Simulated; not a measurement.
Records of electronic-structure calculations.

## Electron–phonon scattering in Pb-Tl-Tl-Tl-Pb stack of (111) layers

The cell holds 5 atoms: 2 Pb and 3 Tl. Cell: a = 3.443 Å, b = 3.443 Å, c = 47.640 Å, α = 90.0°, β = 90.0°, γ = 120.0°. Vacuum lies along c.

| Quantity | Value |
| --- | --- |
| method | DFT PBE, scalar-relativistic, plane waves, PAW; PAW set soft_1 |
| program | unnamed code |
| settings of one run | cutoff 420 eV, 6×6×1 k-mesh, Methfessel-Paxton occupations, smearing width 0.2 eV, 8×8×1 scattering mesh, electron occupations off, 2×2×1 q-mesh, PAW set soft 1 |
| cost | 7 runs, 35 min in all on 4 threads of Arm Neoverse V1, shared host (the runs of this entry) |
| notes | In doubt: the program doubts the meshes or the phonons of the coupling sums (in some of the runs), which bears on λ, Tc and transport values. Values taken over the cell’s volume include its vacuum. The program’s warnings: symmetry narrowed by fft grid and vibrations at or below zero. The resistivity is not converged: the component that moves most changes by 22 % between the two finest meshes at 300 K. No spin–orbit coupling, which matters for Pb and Tl. The structure is a hand-built model. A finer rung stopped at an imaginary mode of its scattering step, so the stability of the lattice, and with it these numbers, is not settled. In the run quoted no mode is imaginary at the wavevectors of the 2×2×1 mesh; another run of the session found or stopped at an imaginary mode. Only scattering by harmonic phonons counts; impurities, grain boundaries and thermal expansion are left out. The structure was built by hand as an ordered model, and its stability against other phases was not tested. |
| run | PBE, q 2×2×1, k 6×6×1, scattering 8×8×1 |
| coupling constant λ | 2.06 |
| log mean phonon energy ħω_log | 1.98 meV |
| states at the Fermi level | 1.36 states/eV/spin/cell |
| sheet resistance at 300 K | 254 Ω per square |
| change between its two finest scattering meshes | λ 20 %, resistivity at 300 K 22 % |
| time of that run | 6.5 min |

On the last rung that gave a resistivity at the base settings (q 2×2×1, k 6×6×1, scattering 8×8×1), Pb-Tl-Tl-Tl-Pb stack of (111) layers has λ = 2.1 and a phonon-limited sheet resistance of 254 Ω per square at 300 K. Twice the integral of α²F/ω over this curve gives λ = 2.1, half of it from below 2.53 meV.

[Hosts, paths, dates, database ids (printed as entryN), source tags and the programs' standing remarks are cut or masked in the printed files.]
